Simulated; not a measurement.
**Ba2PF (built on the sites of a database entry of Ba2PCl): from the cell to its phonons**

How does Ba2PF (built on the sites of a database entry of Ba2PCl) vibrate, and is this structure a minimum?

Main program and level: unnamed code; DFT PBEsol, scalar-relativistic, plane waves, norm-conserving pseudopotentials.

Most raw output is cut from this account.

The structure was built from a prototype and need not be the compound's stable phase.

## 1. Starting point

It takes space group R-3m (No. 166, trigonal). The conventional cell has a = 4.581 Å, b = 4.581 Å, c = 22.467 Å, α = 90.00°, β = 90.00°, γ = 120.00°. Ba has 3 P at 3.18 Å and 3 F at 3.31 Å nearest. Nearest to P lie 6 Ba at 3.18 Å. Nearest to F lie 6 Ba at 3.31 Å. Farther neighbours and most contacts between anions are not listed.

As a file:

```cif
data_structure
_symmetry_space_group_name_H-M 'P 1'
_symmetry_Int_Tables_number 1
_cell_length_a 7.9424
_cell_length_b 7.9424
_cell_length_c 7.9424
_cell_angle_alpha 33.526
_cell_angle_beta 33.526
_cell_angle_gamma 33.526
_cell_volume 136.13
loop_
_atom_site_label
_atom_site_type_symbol
_atom_site_fract_x
_atom_site_fract_y
_atom_site_fract_z
_atom_site_occupancy
Ba1 Ba 0.24500 0.24500 0.24500 1
Ba2 Ba 0.75500 0.75500 0.75500 1
P3 P 0.50000 0.50000 0.50000 1
F4 F 0.00000 0.00000 0.00000 1
```

## 2. Bringing the structure to rest

Harmonic phonons are second derivatives at a point where the forces vanish, and they are wanted at zero stress, so atoms and cell are relaxed first.

Contents of input.yaml:

```yaml
crystal:
  lattice:
    - [2.29073, 1.32255, 7.48903]
    - [-2.29073, 1.32255, 7.48903]
    - [0.0, -2.64511, 7.48903]
  atoms:
    - { symbol: Ba, position: [0.245, 0.245, 0.245] }
    - { symbol: Ba, position: [0.755, 0.755, 0.755] }
    - { symbol: P, position: [0.5, 0.5, 0.5] }
    - { symbol: F, position: [0.0, 0.0, 0.0] }
kpoints:
  mp_grid: { grid: [6, 6, 6] }
hamiltonian:
  xc: pbesol
  pseudopotentials: { kind: nc }
scf:
  occupations: { method: gaussian, width: 0.02 }
output:
  forces: true
  stress: true
  eigenvalues: true
  write_density: true
  write_potential: true
  elf: true
  volumetric_format: npy
relax:
  adjacent_minimum: "off"
  f_tol: 0.005
  max_steps: 80
  cell: { stress_tol: 0.05 }
```

Launch:

```console
> dft run input.yaml --threads 8 --pin off --max-ram 14336MiB --backend cpu --events-out ev --progress --plain --runs-dir out
```

The job ended after 22 s (8 threads of Intel Xeon 6975P-C (Granite Rapids), shared host; peak memory 1.4 GiB; 2.7 min of CPU time).

Relaxation path:

| step | energy less that of the first step (eV) | largest force component (eV/Å) | pressure (GPa) | volume (Å³) |
| --- | --- | --- | --- | --- |
| 1 | 0.0000 | 0.0582 | -3.51 | 136.13 |
| 2 | -0.2643 | 0.2310 | -1.19 | 121.08 |
| 3 | -0.3136 | 0.4615 | -0.41 | 111.62 |
| 4 | -0.3489 | 0.1650 | 0.98 | 109.84 |
| 5 | -0.3561 | 0.0268 | -0.11 | 112.34 |
| 6 | -0.3568 | 0.0007 | -0.01 | 111.67 |
| 7 | -0.3569 | 0.0006 | 0.00 | 111.53 |
| 8* | -0.3565 | 0.0007 | 0.01 | 111.53 |

Relaxation steps marked * repeat the geometry before them on a plane-wave basis chosen anew for their cell, so energy and pressure can jump there.

The run keeps the 12 symmetry operations that it works with, so distortions that break them were not tested.

| cell as run | before | after | change |
| --- | --- | --- | --- |
| a (Å) | 7.942 | 6.996 | -11.9 % |
| b (Å) | 7.942 | 6.996 | -11.9 % |
| c (Å) | 7.942 | 6.996 | -11.9 % |
| α (°) | 33.53 | 37.08 | +10.6 % |
| β (°) | 33.53 | 37.08 | +10.6 % |
| γ (°) | 33.53 | 37.08 | +10.6 % |
| volume (Å³/atom) | 34.03 | 27.88 | -18.1 % |

The atoms that moved most (Å, as changes of fractional coordinates times the final cell):

| atom | dx | dy | dz | length |
| --- | --- | --- | --- | --- |
| Ba2 | 0.000 | 0.000 | -0.193 | 0.193 |
| Ba1 | 0.000 | 0.000 | 0.193 | 0.193 |

Numbers from this step:

```
pressure           : 0.005403 GPa
gap on the k-mesh  : 0.9182 eV
volume per atom    : 27.88 Å³
direct gap on mesh : 0.9973 eV
```

Valence density in the ac plane of the cell as run, not the conventional one, at fractional y = 0.255, with atoms of Ba within 0.2 Å of it. It is the smooth field of the valence electrons, not physical close to the nuclei.

Ten even steps from '_' (0.0 e/Å³) to '@' (1.4 e/Å³), each cell a mean:
```
______________....::..________....____
________________....__________......__
______________......____________......
..____________........____________....
______________..::::::..______________
______________....::--::..____________
________________..::----::..__________
__________________..::----::..________
::::..______________..::----::..____..
==++++::______________..::::::......::
++@@@@%%==..____________....::........
--@@@@%%@@++..____________........__..
::**@@====%%**..______________________
__--%%**__::%%++..____________________
____--%%==__==@@==____________________
______==%%**==%%%%::__________________
________--%%@@@@@@++..________________
__________--**@@@@++::________________
____________::--++==::________..______
```
Columns run along a (7.0 Å), rows up along c (7.0 Å). Atoms in or near the plane, at fractional coordinates: Ba at (0.25, 0.25).

ELF in the ac plane of the cell as run, not the conventional one, at fractional y = 0.255, with atoms of Ba within 0.2 Å of it. It is the smooth field of the valence electrons, not physical close to the nuclei.

Ten even steps from '0' (0.02) to '9' (0.88), each cell a mean:
```
0001321235420034420
0001455322110014542
1000367764210002454
3100157888642000244
3200036899986310013
1100014689999730000
0000002478999962000
2100001257899984112
7641000135789996214
8997300013578998425
8999851001357898623
7987995100124688732
3883389510012467751
1695028950000135652
1279303983000001343
1027953797100000011
0002798899400000000
0000268999610121000
0001113788720133100
```
Columns run along a (7.0 Å), rows up along c (7.0 Å). Atoms in or near the plane, at fractional coordinates: Ba at (0.25, 0.25).

Electrostatic potential energy in the ac plane of the cell as run, not the conventional one, at fractional y = 0.255, with atoms of Ba within 0.2 Å of it. With pseudopotentials it is smooth inside the atoms' cores, unlike the true potential.

Ten even steps from '_' (-87 eV) to '@' (11 eV), each cell a mean:
```
@@@@@@@@@@@@@@@@@@%%@@@@@@@@@@@@@@@@@@
@@@@@@@@@@@@@@@@@@@@@@@@@@@@@@@@@@@@@@
@@@@@@@@@@@@@@@@@@@@@@@@@@@@@@@@@@@@@@
@@@@@@@@@@@@@@@@@@@@@@@@@@@@@@@@@@@@@@
@@@@@@@@@@@@@@@@@@@@@@@@@@@@@@@@@@@@@@
@@@@@@@@@@@@@@@@@@@@@@@@@@@@@@@@@@@@@@
@@@@@@@@@@@@@@@@@@@@@@@@@@@@@@@@@@@@@@
@@@@@@@@@@@@@@@@@@@@@@@@@@@@@@@@@@@@@@
%%%%@@@@@@@@@@@@@@@@@@@@@@@@@@@@@@@@@@
%%####%%@@@@@@@@@@@@@@@@@@@@@@@@@@@@%%
##++==**%%@@@@@@@@@@@@@@@@@@@@@@@@@@@@
%%++....==##%%@@@@@@@@@@@@@@@@@@@@@@@@
@@**::____::##%%@@@@@@@@@@@@@@@@@@@@@@
@@%%++______::##@@@@@@@@@@@@@@@@@@@@@@
@@@@%%==______==%%@@@@@@@@@@@@@@@@@@@@
@@@@@@%%==____..**%%@@@@@@@@@@@@@@@@@@
@@@@@@@@%%++::..==##@@@@@@@@@@@@@@@@@@
@@@@@@@@@@%%**++++##%%@@@@@@@@@@@@@@@@
@@@@@@@@@@@@@@%%##%%%%@@@@@@@@@@@@@@@@
```
Columns run along a (7.0 Å; values clipped at the 3rd and 97th percentile), rows up along c (7.0 Å). Atoms in or near the plane, at fractional coordinates: Ba at (0.25, 0.25).

In this step the volume went from 34.03 to 27.88 Å³/atom.

## 3. Bringing the structure to rest

The relaxation is repeated from its end on the same settings, as a check that it has come to rest.

input.yaml, the sections that differ from step 2:

```yaml
crystal:
  lattice:
    - [2.2242715885, 1.2841823521, 6.5073926063]
    - [-2.2242715885, 1.2841823521, 6.5073926063]
    - [0.0, -2.5683690489, 6.5073917489]
  atoms:
    - { symbol: Ba, position: [0.254901461, 0.254901461, 0.254901461] }
    - { symbol: Ba, position: [0.745098539, 0.745098539, 0.745098539] }
    - { symbol: P, position: [0.5, 0.5, 0.5] }
    - { symbol: F, position: [0.0, 0.0, 0.0] }
# kpoints, hamiltonian, scf, output, relax: as in step 2
```

Wall time 5.3 s (8 threads); peak memory 1.1 GiB.

Little changed from the start: no atom moved by 0.005 Å and no cell edge by 0.1 %.

Numbers from this step:

```
pressure           : 0.005402 GPa
direct gap on mesh : 0.9972 eV
```

In this step the volume went from 27.88 to 27.88 Å³/atom.

## 4. Tight relaxation

Phonons need a cell at rest on their own settings, so the relaxation is repeated with tight tolerances on forces and stress on the k mesh and occupations of the first response run.

input.yaml, the sections that differ from step 3:

```yaml
scf:
  occupations: { method: fixed }
output:
  forces: true
  stress: true
  eigenvalues: true
relax:
  adjacent_minimum: "off"
  f_tol: 0.001
  max_steps: 60
  cell: { stress_tol: 0.01 }
# crystal, kpoints, hamiltonian: as in step 3
```

Run time: 4.1 s. Hardware: 8 threads; peak memory 1.1 GiB; 30 s of CPU time.

Little changed from the start: no atom moved by 0.005 Å and no cell edge by 0.1 %.

Numbers from this step:

```
pressure           : 0.005403 GPa
direct gap on mesh : 0.9973 eV
```

The largest force component left is 0.68 meV/Å and the pressure is 0.005 GPa, within the tolerances set. The cell now holds 27.88 Å³/atom.

## 5. Zone-centre response

The zone centre comes first: it holds the modes that light can see, as far as symmetry allows. The response to a homogeneous field gives the Born charges and the dielectric tensor, and its change with displacement the Raman tensors.

input.yaml, as its differences from that of step 4:

```diff
@@ -18,9 +18,7 @@
 output:
-  forces: true
-  stress: true
   eigenvalues: true
-relax:
-  adjacent_minimum: "off"
-  f_tol: 0.001
-  max_steps: 60
-  cell: { stress_tol: 0.01 }
+phonons:
+  method: dfpt
+  dielectric: true
+  rigid_motions: translations
+  raman: true
```

Run time: 6.1 min. Hardware: 8 threads; peak memory 4.9 GiB; 42 min of CPU time.

Numbers from this step:

```
sum-rule residual before enforcement                    : 8.36e-4 eV/Å²
miss of the charge sum rule                             : 0.002922 e
estimated error of the dielectric tensor                : 0.03117
estimated error of the Born charges                     : 0.03607 e
point group                                             : -3m
highest optical mode at the zone centre (no LO-TO term) : 242.6 cm⁻¹
lowest optical zone-centre mode                         : 35.68 cm⁻¹
mean high-frequency dielectric constant                 : 6.742
largest Born charge (third of the trace)                : -3.372 e
mean static dielectric constant                         : 116.6
top of the zone-centre spectrum with the field          : 266.4 cm⁻¹
```

Without the LO-TO term. Patterns of degenerate modes are one choice out of their space. Modes at Γ, with each element's share of the kinetic energy:

| mode | frequency (cm⁻¹) | symmetry | Ba % | P % | F % |
| --- | --- | --- | --- | --- | --- |
| 1 | 0.0 | acoustic | 85 | 10 | 6 |
| 2 | 0.0 | acoustic | 85 | 10 | 6 |
| 3 | 0.0 | acoustic | 85 | 10 | 6 |
| 4 | 35.7 | Eu | 10 | 4 | 87 |
| 5 | 35.7 | Eu | 10 | 4 | 87 |
| 6 | 72.2 | Eg | 100 | 0 | 0 |
| 7 | 72.2 | Eg | 100 | 0 | 0 |
| 8 | 94.8 | A2u | 11 | 10 | 79 |
| 9 | 129.6 | A1g | 100 | 0 | 0 |
| 10 | 186.7 | Eu | 6 | 87 | 7 |
| 11 | 186.7 | Eu | 6 | 87 | 7 |
| 12 | 242.6 | A2u | 4 | 81 | 15 |

Displacements in mode 5 (35.7 cm⁻¹), the largest set to 1:
```
Ba1 -0.09  0.01  0.00
Ba2 -0.09  0.01  0.00
P3   0.16 -0.01  0.00
F4   1.00 -0.07  0.00
```

Displacements in mode 8 (94.8 cm⁻¹), the largest set to 1:
```
Ba1  0.00  0.00 -0.10
Ba2  0.00  0.00 -0.10
P3   0.00  0.00  0.28
F4   0.00  0.00  1.00
```

Optical modes at the zone centre, without and with the macroscopic field of the longitudinal modes; each column is sorted by frequency, so a row need not hold one and the same mode. Modes with and without the field, by row:

| rank among optical modes | no field (cm⁻¹) | q along (1, 0, 0) (cm⁻¹) | q along (0, 0, 1) (cm⁻¹) |
| --- | --- | --- | --- |
| 1 | 35.7 | 35.7 | 35.7 |
| 2 | 35.7 | 72.2 | 35.7 |
| 3 | 72.2 | 72.2 | 72.2 |
| 4 | 72.2 | 94.8 | 72.2 |
| 5 | 94.8 | 119.6 | 129.6 |
| 6 | 129.6 | 129.6 | 184.2 |
| 7 | 186.7 | 186.7 | 186.7 |
| 8 | 186.7 | 242.6 | 186.7 |
| 9 | 242.6 | 266.4 | 265.1 |

Born charge (rows field, columns displacement) (e), principal values of the symmetric part by kind of site:

| atom | atoms with these values | low | middle | high | mean |
| --- | --- | --- | --- | --- | --- |
| Ba1 | 2 | 2.30 | 2.87 | 2.87 | 2.68 |
| P3 | 1 | -3.78 | -3.78 | -2.55 | -3.37 |
| F4 | 1 | -2.04 | -1.96 | -1.96 | -1.99 |

In full for Ba1:

```
2.87 0.00 0.00
0.00 2.87 0.00
0.00 0.00 2.30
```

High-frequency dielectric tensor:

```
7.04 0.00 0.00
0.00 7.04 0.00
0.00 0.00 6.14
```

Static dielectric tensor (ions relaxed, fixed cell):

```
161.1   0.0   0.0
  0.0 161.1   0.0
  0.0   0.0  27.7
```

Transverse modes. Lines of the infrared spectrum (strongest = 100):

| position (cm⁻¹) | label | relative intensity |
| --- | --- | --- |
| 36 | Eu | 100 |
| 72 | Eg | 0.0 |
| 95 | A2u | 49 |
| 130 | A1g | 0.0 |
| 187 | Eu | 82 |
| 243 | A2u | 9.2 |

Activity x (w_L - w)^4 (n + 1)/w, 532 nm, 300 K; the tensors are static ones, while 532 nm light lies above the computed direct gap, where resonance would change the heights; modes without the macroscopic field alone. Lines of the Raman spectrum (strongest = 100):

| position (cm⁻¹) | label | relative intensity |
| --- | --- | --- |
| 36 | Eu | 0.0 |
| 72 | Eg | 54 |
| 95 | A2u | 0.0 |
| 130 | A1g | 100 |
| 187 | Eu | 0.0 |
| 243 | A2u | 0.0 |

Before it was imposed, the acoustic sum rule was missed by 8.4e-4 eV/Å² and the charge sum rule by 0.0029 e. Small misses are needed for a sound result but don't prove that mesh and cutoff are converged. The lowest optical mode is real, 35.7 cm⁻¹.

The log warns of the k mesh: “the force constants stand on the 6×6×6 k-mesh, whose period is 12.20 times the interband length at k = (0.0000, -0.5000, -0.5000), direct gap 0.997 eV, under 14: take them and everything formed from them as unconverged”.

## 6. The dispersion

Stability and thermal properties need the whole zone. Linear response on a 3×3×3 q mesh gives force constants as far as a supercell of that size would, and the tensors from the zone-centre run are typed in so that the long-range dipole term is interpolated apart.

input.yaml, the sections that differ from step 5:

```yaml
phonons:
  method: dfpt
  qmesh: [3, 3, 3]
  temperatures: { t_max: 1000, t_step: 50 }
  qpath:
    path:
      - [[0.0, 0.0, 0.0], [0.5, 0.5, 0.5], [0.80737068, 0.19262932, 0.5]]
      - [[0.5, -0.19262932, 0.19262932], [0.5, 0.0, 0.0], [0.0, 0.0, 0.0], [0.34631466, -0.34631466, 0.0]]
      - [[0.65368534, 0.0, 0.34631466], [0.5, 0.0, 0.5], [0.0, 0.0, 0.0]]
    npoints: 10
  non_analytic_term:
    high_frequency_dielectric_tensor: [[7.0405, 0.0, 0.0], [0.0, 7.0405, 0.0], [0.0, 0.0, 6.1443]]
    born_effective_charges:
      - { species: Ba, tensor: [[2.8718, 0.0, 0.0], [0.0, 2.8718, 0.0], [0.0, 0.0, 2.2964]] }
      - { species: Ba, tensor: [[2.8718, 0.0, 0.0], [0.0, 2.8718, 0.0], [0.0, 0.0, 2.2964]] }
      - { species: P, tensor: [[-3.7828, 0.0, 0.0], [0.0, -3.7828, 0.0], [0.0, 0.0, -2.5498]] }
      - { species: F, tensor: [[-1.9608, 0.0, 0.0], [0.0, -1.9608, 0.0], [0.0, 0.0, -2.0429]] }
    source: "zone-centre run at this cell"
# crystal, kpoints, hamiltonian, scf, output: as in step 5
```

Run time: 6.8 min. Hardware: 8 threads; peak memory 5.3 GiB; 51 min of CPU time.

This step gave:

* sum-rule residual before enforcement: 2.46e-4 eV/Å²
* lowest frequency on the path: -30.12 cm⁻¹
* highest frequency on the path or at a solved wavevector: 267.9 cm⁻¹
* lowest mode on the q mesh (acoustic modes at Γ apart): -17.95 cm⁻¹

Frequencies (cm⁻¹) solved at each irreducible wavevector; negative means imaginary. Frequencies by wavevector, by row:

| q in reciprocal lattice units | star | mode 1 | mode 2 | mode 3 | mode 4 | mode 10 | mode 11 | mode 12 |
| --- | --- | --- | --- | --- | --- | --- | --- | --- |
| 0 0 0 | 1 | 0 | 0 | 0 | 35.7 | 186.7 | 186.7 | 242.6 |
| 0 0 0.3333 | 6 | 29.2 | 43.5 | 50.4 | 63.1 | 186.1 | 206.4 | 247.6 |
| 0 0.3333 0.3333 | 6 | 17.3 | 32.9 | 45.8 | 64.3 | 186.1 | 201.2 | 258.5 |
| 0 0.3333 -0.3333 | 6 | 22.1 | 52.8 | 58.6 | 71.7 | 182.4 | 222.4 | 223 |
| 0.3333 0.3333 0.3333 | 2 | 26.2 | 26.2 | 39.7 | 50.6 | 181.1 | 188.6 | 267.2 |
| 0.3333 0.3333 -0.3333 | 6 | -17.9 | 31.4 | 53 | 62.9 | 187.4 | 215.9 | 242.9 |

Interpolated from a 3×3×3 q mesh, with the LO-TO term (at Γ the limit along the path; where Γ stands inside the path, tables give the limit on arrival). The phonon branches at the labelled points (cm⁻¹):

| point | branch 1 | branch 2 | branch 3 | branch 4 | branch 9 | branch 10 | branch 11 | branch 12 |
| --- | --- | --- | --- | --- | --- | --- | --- | --- |
| Γ | 0 | 0 | 0 | 36 | 184 | 187 | 187 | 265 |
| halfway | 22 | 22 | 31 | 48 | 183 | 183 | 187 | 267 |
| T | 30 | 30 | 48 | 51 | 179 | 179 | 190 | 268 |
| halfway | -27 | 37 | 48 | 56 | 134 | 185 | 233 | 238 |
| H2 | 18 | 48 | 64 | 67 | 138 | 184 | 219 | 226 |
| jump to H0 | 18 | 48 | 64 | 67 | 138 | 184 | 219 | 226 |
| halfway | 31 | 45 | 63 | 74 | 140 | 184 | 207 | 233 |
| L | 34 | 49 | 50 | 74 | 144 | 186 | 188 | 238 |
| halfway | 26 | 35 | 43 | 55 | 128 | 185 | 220 | 255 |
| Γ | 0 | 0 | 0 | 36 | 130 | 187 | 242 | 266 |
| halfway | -7 | 40 | 59 | 60 | 131 | 186 | 211 | 255 |
| S0 | 20 | 52 | 58 | 72 | 137 | 183 | 219 | 226 |
| jump to S2 | 20 | 52 | 58 | 72 | 137 | 183 | 219 | 226 |
| halfway | -21 | 50 | 51 | 70 | 136 | 187 | 199 | 247 |
| F | -30 | 41 | 61 | 61 | 136 | 189 | 192 | 257 |
| halfway | 23 | 24 | 37 | 60 | 131 | 183 | 215 | 260 |
| Γ | 0 | 0 | 0 | 36 | 130 | 187 | 239 | 266 |

(Continued in part 2 of 2.)

[Logs are printed without paths, hosts, clocks, repeated set-up lines and the standing remarks that a program may print on its own settings, such as how far it seeks lower states.]

[Hosts, paths, dates, database ids (printed as entryN), source tags and the programs' standing remarks are cut or masked in the printed files.]
